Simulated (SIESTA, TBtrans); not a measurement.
# Transport through 13 atomic layers of ZnSe(001), Se-terminated, between Ag(100) leads (relaxed at zero bias, lead layers held), part 2 of 2

Which level of theory is enough for the transmission of 13 atomic layers of ZnSe(001), Se-terminated, between Ag(100) leads (relaxed at zero bias, lead layers held)? The current runs along the third cell vector; the first and last atoms are layers of the leads.

SIESTA 5.4.2 and TBtrans 5.4.2; PBE, numerical atomic orbitals (DZP), PseudoDojo norm-conserving files converted to PSML; other levels are named step by step (the session's first sound run).

So far, transmission at the Fermi level: step 5 (T(E) at 0 V, case PBE, DZP, periodic) 0.00105. Also open channels of the lead: step 5 1.84.

## 6. Self-consistent junction, 0 V, case basis SZP

This step: PBE, numerical atomic orbitals (SZP), PseudoDojo norm-conserving files converted to PSML; periodic run of the junction (SIESTA 5.4.2).

Changed here: basis SZP. A smaller basis is cheaper as a rule and a larger one more complete; the conductance shows what that is worth. The electrode was run again at this level first.

The input, DEV.fdf:

```
SystemLabel DEV
NumberOfAtoms 39
NumberOfSpecies 3
%block ChemicalSpeciesLabel
  1 47 Ag
  2 34 Se
  3 30 Zn
%endblock ChemicalSpeciesLabel
LatticeConstant 1.0 Ang
%block LatticeVectors
  4.150000 0.000000 0.000000
  0.000000 4.150000 0.000000
  0.000000 0.000000 45.319849
%endblock LatticeVectors
AtomicCoordinatesFormat Ang
%block AtomicCoordinatesAndAtomicSpecies
  0.000000 0.000000 1.037500 1
  2.075000 2.075000 1.037500 1
  2.075000 0.000000 3.112500 1
  0.000000 2.075000 3.112500 1
  0.000000 0.000000 5.187500 1
  2.075000 2.075000 5.187500 1
  2.075000 0.000000 7.262500 1
  0.000000 2.075000 7.262500 1
  -0.000000 -0.000000 9.313822 1
  2.075000 2.075000 9.316378 1
  2.075000 -0.000000 11.303772 1
  -0.000000 2.075000 11.428231 1
  0.000000 -0.000000 13.242322 2
  2.075000 -0.000000 14.652298 3
  2.075000 2.075000 16.018508 2
  0.000000 2.075000 17.407740 3
  0.000000 0.000000 18.809927 2
  2.075000 -0.000000 20.216734 3
  2.075000 2.075000 21.621403 2
  -0.000000 2.075000 23.028159 3
  -0.000000 0.000000 24.433626 2
  2.075000 0.000000 25.835554 3
  2.075000 2.075000 27.227217 2
  0.000000 2.075000 28.593075 3
  0.000000 -0.000000 29.995928 2
  2.075000 0.000000 31.817236 1
  0.000000 2.075000 31.941806 1
  -0.000000 -0.000000 33.933671 1
  2.075000 2.075000 33.931805 1
  2.075000 0.000000 35.990396 1
  0.000000 2.075000 35.992494 1
  0.000000 0.000000 38.057349 1
  2.075000 2.075000 38.057349 1
  2.075000 0.000000 40.132349 1
  0.000000 2.075000 40.132349 1
  0.000000 0.000000 42.207349 1
  2.075000 2.075000 42.207349 1
  2.075000 0.000000 44.282349 1
  0.000000 2.075000 44.282349 1
%endblock AtomicCoordinatesAndAtomicSpecies
XC.Functional GGA
XC.Authors PBE
PAO.BasisSize SZP
PAO.EnergyShift 0.01 Ry
PAO.SplitNorm 0.15
Mesh.Cutoff 300 Ry
ElectronicTemperature 300 K
Spin non-polarized
MaxSCFIterations 200
SCF.MustConverge true
SCF.DM.Tolerance 0.0001
SCF.H.Tolerance 0.001 eV
SCF.Mixer.Method Pulay
SCF.Mixer.Weight 0.05
SCF.Mixer.History 10
WriteMullikenPop 1
%block kgrid.MonkhorstPack
  6 0 0 0.0
  0 6 0 0.0
  0 0 2 0.0
%endblock kgrid.MonkhorstPack
%block TS.Elecs
  Left
  Right
%endblock TS.Elecs
%block TS.Elec.Left
  HS ELEC.TSHS
  DM-init bulk
  chemical-potential Left
  semi-inf-direction -A3
  electrode-position 1
  bulk true
  Eta 0.0001 eV
  Out-of-core true
  tbt.Out-of-core false
%endblock TS.Elec.Left
%block TS.Elec.Right
  HS ELEC.TSHS
  DM-init bulk
  chemical-potential Right
  semi-inf-direction +A3
  electrode-position end -1
  bulk true
  Eta 0.0001 eV
  Out-of-core true
  tbt.Out-of-core false
%endblock TS.Elec.Right
%block TS.ChemPots
  Left
  Right
%endblock TS.ChemPots
%block TS.ChemPot.Left
  mu V/2
  contour.eq
    begin
      C-Left
      T-Left
    end
%endblock TS.ChemPot.Left
%block TS.Contour.C-Left
  part circle
  from -150.0 eV + V/2 to -10 kT + V/2
  points 40
  method g-legendre
%endblock TS.Contour.C-Left
%block TS.Contour.T-Left
  part tail
  from prev to inf
  points 10
  method g-fermi
%endblock TS.Contour.T-Left
%block TS.ChemPot.Right
  mu -V/2
  contour.eq
    begin
      C-Right
      T-Right
    end
%endblock TS.ChemPot.Right
%block TS.Contour.C-Right
  part circle
  from -150.0 eV - V/2 to -10 kT - V/2
  points 40
  method g-legendre
%endblock TS.Contour.C-Right
%block TS.Contour.T-Right
  part tail
  from prev to inf
  points 10
  method g-fermi
%endblock TS.Contour.T-Right
TS.Elecs.Neglect.Principal true
TS.Contours.Eq.Pole 2.5 eV
%block TS.Contours.nEq
  neq
%endblock TS.Contours.nEq
%block TS.Contour.nEq.neq
  part line
  from -|V|/2 - 5 kT to |V|/2 + 5 kT
  delta 0.02 eV
  method mid-rule
%endblock TS.Contour.nEq.neq
Diag.ParallelOverK true
SaveElectrostaticPotential true
DM.UseSaveDM true
SolutionMethod diagon
TS.HS.Save true
```

Launch:

```sh
$ OMP_NUM_THREADS=1 mpirun -n 4 siesta DEV.fdf > szp.scf0.out
```

The job ended after 5.1 min (4 MPI ranks of Intel Xeon Platinum 8259CL at 2.50GHz (Skylake/Cascade Lake), shared host; peak memory 1.3 GiB).

This step gave:

* free energy: -166840.5613 eV
* Fermi energy: -2.166 eV
* orbitals: 514
* lead step: -0.01451 eV

Counted from each run's Fermi level, the end layer's on-site energies lie 0.015 eV from those of the bulk electrode, a small step on average.

## 7. T(E) at 0 V, case basis SZP

This step: PBE, numerical atomic orbitals (SZP), PseudoDojo norm-conserving files converted to PSML; Hamiltonian of the periodic cell between leads' self-energies (TBtrans 5.4.2).

The input, TBT.fdf:

```
TS.Voltage 0 eV
TBT.HS DEV.TSHS
%block TBT.k
  12 0 0 0.0
  0 12 0 0.0
  0 0 1 0.0
%endblock TBT.k
%block TBT.Contour.line
  from -1.02 eV to 1.02 eV
  delta 0.04 eV
  method mid-rule
%endblock TBT.Contour.line
TBT.T.Bulk true
TBT.DOS.Gf true
TBT.T.Eig 0
TBT.Elecs.Eta 0.0001 eV
%include DEV.fdf
```

Launch:

```sh
$ OMP_NUM_THREADS=1 mpirun -n 4 tbtrans TBT.fdf > szp.tbt0.out
```

Wall time 3.1 min (4 MPI ranks); peak memory 0.22 GiB.

This step gave:

| Property | Result |
| --- | --- |
| transmission at the Fermi level | 6.11e-5 |
| conductance | 6.14e-5 G₀ |
| conductance per area | 2.76e10 S/m² |
| thermopower | 7.092 μV/K |

One spin. The transmission by energy, zero at the Fermi level:

```
energy (eV)  transmission
     -1.000       0.00239
     -0.960       0.00461
     -0.920        0.0214
     -0.880        0.0151
     -0.840       0.00136
     -0.800        6.1e-4
     -0.720        4.7e-4
     -0.680        5.2e-4
     -0.640        2.9e-4
     -0.560        2.0e-4
     -0.520        1.7e-4
     -0.440        1.3e-4
     -0.400        1.2e-4
     -0.360        1.1e-4
     -0.280        9.2e-5
     -0.240        8.5e-5
     -0.200        7.9e-5
     -0.120        7.0e-5
     -0.080        6.7e-5
     -0.040        6.4e-5
      0.000        6.1e-5
      0.040        5.9e-5
      0.080        5.7e-5
      0.120        5.6e-5
      0.200        5.4e-5
      0.240        5.3e-5
      0.280        5.3e-5
      0.360        5.3e-5
      0.400        5.4e-5
      0.440        5.5e-5
      0.520        5.7e-5
      0.560        5.8e-5
      0.640        6.3e-5
      0.680        6.5e-5
      0.720        6.9e-5
      0.800        7.7e-5
      0.840        8.1e-5
      0.880        8.7e-5
      0.960        9.9e-5
      1.000        1.1e-4
```

The conductance is 6.1e-5 G0, 0.058 times that of the case PBE, DZP, periodic. The thermopower is positive, since T(E) falls through the Fermi level. By hand: Mott's formula S = −(π²k²T/3e) d ln T/dE has the factor 7.33 µV/K × eV at 300 K; T(−0.05 eV) = 6.44e-5 and T(+0.05 eV) = 5.85e-5 give a slope of -0.955 per eV and S ≈ 7.00 µV/K, against 7.09 from the full integral. Per area that is a resistance of 36.2 Ω µm².

## 8. The ladder of levels

This step: transmission of one junction over levels of basis, functional and code, with cost (SIESTA post-processed).

The levels are set side by side. They share one geometry, unless a row names other leads, so they differ by the settings that each row names.

Times from shared hosts. Ladder, by row:

```
             level  program  T at E_F, sum over listed spins  conductance (G0)  r.m.s. of T(E) from the first row  core-minutes, all zero-bias steps
PBE, DZP, periodic  TBtrans                         0.001054          0.001065                                  0                              88.18
         basis SZP  TBtrans                          6.11e-5           6.14e-5                           0.009567                              34.41
```

1e-10 stands for smaller values and for energies where a level's lead has no channel. Table of transmission by energy, zero at the Fermi level:

```
energy (eV)  PBE, DZP, periodic  basis SZP
     -1.000             0.00555    0.00239
     -0.920              0.0275     0.0214
     -0.880             0.00995     0.0151
     -0.800             0.00255     6.1e-4
     -0.720             0.00174     4.7e-4
     -0.640             0.00159     2.9e-4
     -0.600             0.00131     2.3e-4
     -0.520             0.00111     1.7e-4
     -0.440              9.9e-4     1.3e-4
     -0.360              9.3e-4     1.1e-4
     -0.320              9.1e-4     9.9e-5
     -0.240              8.9e-4     8.5e-5
     -0.160              9.1e-4     7.4e-5
     -0.120              9.3e-4     7.0e-5
     -0.040             0.00100     6.4e-5
      0.000             0.00105     6.1e-5
      0.040             0.00112     5.9e-5
      0.120             0.00131     5.6e-5
      0.160             0.00143     5.5e-5
      0.240             0.00178     5.3e-5
      0.320             0.00232     5.3e-5
      0.360             0.00269     5.3e-5
      0.440             0.00375     5.5e-5
      0.520             0.00537     5.7e-5
      0.600             0.00756     6.0e-5
      0.640             0.00876     6.3e-5
      0.720              0.0111     6.9e-5
      0.800              0.0146     7.7e-5
      0.880              0.0221     8.7e-5
      0.920              0.0276     9.3e-5
      1.000              0.0332     1.1e-4
```

## 9. Summary of results

```yaml
conductance_pbe_dzp_periodic: 0.00106 G₀
conductance_basis_szp: 6.1e-5 G₀
largest_force_component_left_on_a_free_atom_in_the_relaxation_shown_at_its_settings: 0.0971 eV/Å
```

What this shows: The conductance is 0.00106 G0 by PBE, DZP, periodic and spans 6.1e-5 (basis SZP) to 0.00106 G0 (PBE, DZP, periodic) over the 2 levels of the ladder counted here; side tests aren't counted. So the choice decides the result. In the case PBE, DZP, periodic the junction passes 0.058 % of what the lead's channels allow, which is tunnelling. Among rungs that give a conductance the cost spans 34 to 88 core-minutes on shared hosts, where costs within about 30 % count as alike and the number of cycles enters too; no other level comes within 10 % of the conductance by PBE, DZP, periodic. The transverse mesh and the energy step were not refined, so the conductance is not shown to be converged. The barrier is strained to the lead's lattice, with one termination and registry; semilocal functionals give it too small a gap. Of the session's 8 records, 1 is not shown: repeated electrode runs and relaxations, cycles of the same form as earlier ones, some side tests of settings, or summaries that rest on unsound runs.

[Logs are printed without paths, hosts, clocks, repeated set-up lines and the standing remarks that a program may print on its own settings, such as how far it seeks lower states.]

[Hosts, paths, dates, database ids (printed as entryN), source tags and the programs' standing remarks are cut or masked in the printed files.]
